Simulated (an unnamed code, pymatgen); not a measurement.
# Powder pattern of HfNbBP

```cif
data_sample
_cell_length_a 3.40960
_cell_length_b 3.40960
_cell_length_c 17.43188
_cell_angle_alpha 90.0000
_cell_angle_beta 90.0000
_cell_angle_gamma 120.0000
_space_group_name_H-M_alt 'R3m'
_space_group_IT_number 160
loop_
_space_group_symop_operation_xyz
  'x,y,z'
  '-y,x-y,z'
  '-x+y,-x,z'
  '-y,-x,z'
  '-x+y,y,z'
  'x,x-y,z'
  'x+666667/1000000,y+333333/1000000,z+333333/1000000'
  '-y+666667/1000000,x-y+333333/1000000,z+333333/1000000'
  '-x+y+666667/1000000,-x+333333/1000000,z+333333/1000000'
  '-y+666667/1000000,-x+333333/1000000,z+333333/1000000'
  '-x+y+666667/1000000,y+333333/1000000,z+333333/1000000'
  'x+666667/1000000,x-y+333333/1000000,z+333333/1000000'
  'x+333333/1000000,y+666667/1000000,z+666667/1000000'
  '-y+333333/1000000,x-y+666667/1000000,z+666667/1000000'
  '-x+y+333333/1000000,-x+666667/1000000,z+666667/1000000'
  '-y+333333/1000000,-x+666667/1000000,z+666667/1000000'
  '-x+y+333333/1000000,y+666667/1000000,z+666667/1000000'
  'x+333333/1000000,x-y+666667/1000000,z+666667/1000000'
loop_
_atom_site_label
_atom_site_type_symbol
_atom_site_fract_x
_atom_site_fract_y
_atom_site_fract_z
_atom_site_occupancy
  Hf1 Hf 0.666667 0.333333 0.32420 1
  Nb1 Nb 0.333333 0.666667 0.17714 1
  P1 P 0.666667 0.333333 0.08755 1
  B1 B 0.000000 0.000000 0.24834 1
```

A made-up structure: cell and coordinates come from a PBEsol relaxation of a made-up starting structure.

Q: Which lines appear with neutrons of λ = 1.225 Å (absorption by B left out) between 5° and 65°, and how strong are they (lines of intensity 2 or more; no thermal factor)?

```
2θ (°)   d (Å)      I     hkl
12.102  5.8106    2.5     003
25.302  2.7967    3.8     012
29.021  2.4445  100.0     104
31.547  2.2532    2.9     015
36.870  1.9369    2.2     009
37.537  1.9037    4.2     107
40.894  1.7533   47.3     018
42.112  1.7048   52.4     110
49.877  1.4527    9.1  0 0 12
51.955  1.3983   35.2     024
52.035  1.3963    5.3  0 1 11
57.192  1.2797    6.1     119
57.670  1.2700    2.0     027
60.148  1.2223   24.9     208
60.221  1.2209    5.2  1 0 13
63.613  1.1621    2.1  0 0 15
```

The strongest lines are 104 at 29.02°, 110 at 42.11° and 018 at 40.89°. These are simulated lines (pymatgen; kinematic powder neutron diffraction, constant wavelength, bound coherent scattering lengths of natural elements, Lorentz factor 1/(sin² θ cos θ), nuclear scattering alone). In this Laue class inequivalent planes fall at the same angle; a line is named by one strong member, which may differ between radiations.

Intensity goes as |F|² × multiplicity × Lorentz factor, with F = Σ b exp(−B s²) × Σ exp 2πi(hx + ky + lz) over the elements, s = sin θ/λ (b in fm):

| hkl | s (Å⁻¹) | Hf: b·T × phase sum | Nb: b·T × phase sum | P: b·T × phase sum | B: b·T × phase sum | abs F | m | L | I |
| --- | --- | --- | --- | --- | --- | --- | --- | --- | --- |
| 104 | 0.205 | 7.70 × (2.92-0.68i) | 7.05 × (2.90+0.78i) | 5.13 × (2.98+0.32i) | 5.30 × (3.00-0.13i) | 74.1 | 6 | 16.5 | 100.0 |
| 012 | 0.179 | 7.70 × (2.98-0.34i) | 7.05 × (2.97+0.39i) | 5.13 × (-3.00-0.16i) | 5.30 × (-3.00+0.06i) | 12.7 | 6 | 21.4 | 3.8 |
| 015 | 0.222 | 7.70 × (2.88-0.85i) | 7.05 × (-2.84-0.97i) | 5.13 × (0.40-2.97i) | 5.30 × (0.16+3.00i) | 13.7 | 6 | 14.1 | 2.9 |

For 104, |F| is 98 % of what all atoms in phase would give; for 012 it is 17 %.

Run times and hardware (HfNbBP), all on 4 threads of Intel Xeon Platinum 8581C at 2.30GHz (Emerald Rapids), shared host:

| program | run | level | atoms | k-mesh | cutoff | wall time |
| --- | --- | --- | --- | --- | --- | --- |
| pymatgen | neutron powder pattern | – | – | – | – | 0.98 s |
| unnamed code | cell relaxation | PBEsol | 4 | 9×9×9 | 420 eV | 15 s |

[Logs are printed without paths, hosts, clocks, repeated set-up lines and the standing remarks that a program may print on its own settings, such as how far it seeks lower states.]

[A formula made up here can match a known compound.]
